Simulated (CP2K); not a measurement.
Two runs for the C K edge of furan. Run A: CP2K XAS_TDP, all-electron GAPW, PBEh(45%), aug-cc-pVDZ, TDA, no relativity. Run B differs in one setting.

First lines with a strength over 0.0015. A:

```csv
atom,energy (eV),states,"strength, one atom"
"C1 (bonded to 2 C and H), 2 alike",282.05,1,0.0463
,284.21,1,0.0094
,284.33,1,0.0085
,285.25,1,0.0017
,285.82,2,0.0023
"C3 (bonded to C, O and H), 2 alike",282.73,1,0.0532
,285.55,1,0.0143
,286.35,1,0.0122
,286.55,1,0.0054
,286.59,1,0.0030
```

B:

```csv
atom,energy (eV),states,"strength, one atom"
"C1 (bonded to 2 C and H), 2 alike",281.82,1,0.0483
,284.20,1,0.0081
,284.68,1,0.0215
,286.64,1,0.0040
,287.11,1,0.0057
"C3 (bonded to C, O and H), 2 alike",282.47,1,0.0551
,285.99,1,0.0325
,286.55,1,0.0020
,286.66,1,0.0303
,287.91,1,0.0045
```

Q: Which was it: the basis, the functional, GW2X switched on, scalar relativity switched on?

The basis (basis from aug-cc-pVDZ to 6-311G**; the lines alone don't name the new value). A basis moves diffuse and continuum lines far more than the leading valence line. Against PBEh(45%) in aug-cc-pVDZ, the leading lines move by -0.23 eV (C1, to 281.82) and -0.26 eV (C3, to 282.47); the strength of C1's goes from 0.0463 to 0.0483. The next line of C1 over the strength cut lies 2.38 eV higher, against 2.16.

Measured cost of the runs behind these results (CP2K, PBEh(45%), all-electron, C4H4O, 9 atoms), all on 2 threads of Arm Neoverse V1, shared host:

| run | basis | wall time |
| --- | --- | --- |
| core-level spectrum | aug-cc-pVDZ | 60 s |
| core-level spectrum (altered settings) | 6-311G** | 41 s |

[Banner, clock and machine lines of the logs are left out without a mark of their own.]

[Logs are printed without paths, hosts, clocks, repeated set-up lines and the standing remarks that a program may print on its own settings, such as how far it seeks lower states.]

[Hosts, paths, dates, database ids (printed as entryN), source tags and the programs' standing remarks are cut or masked in the printed files.]
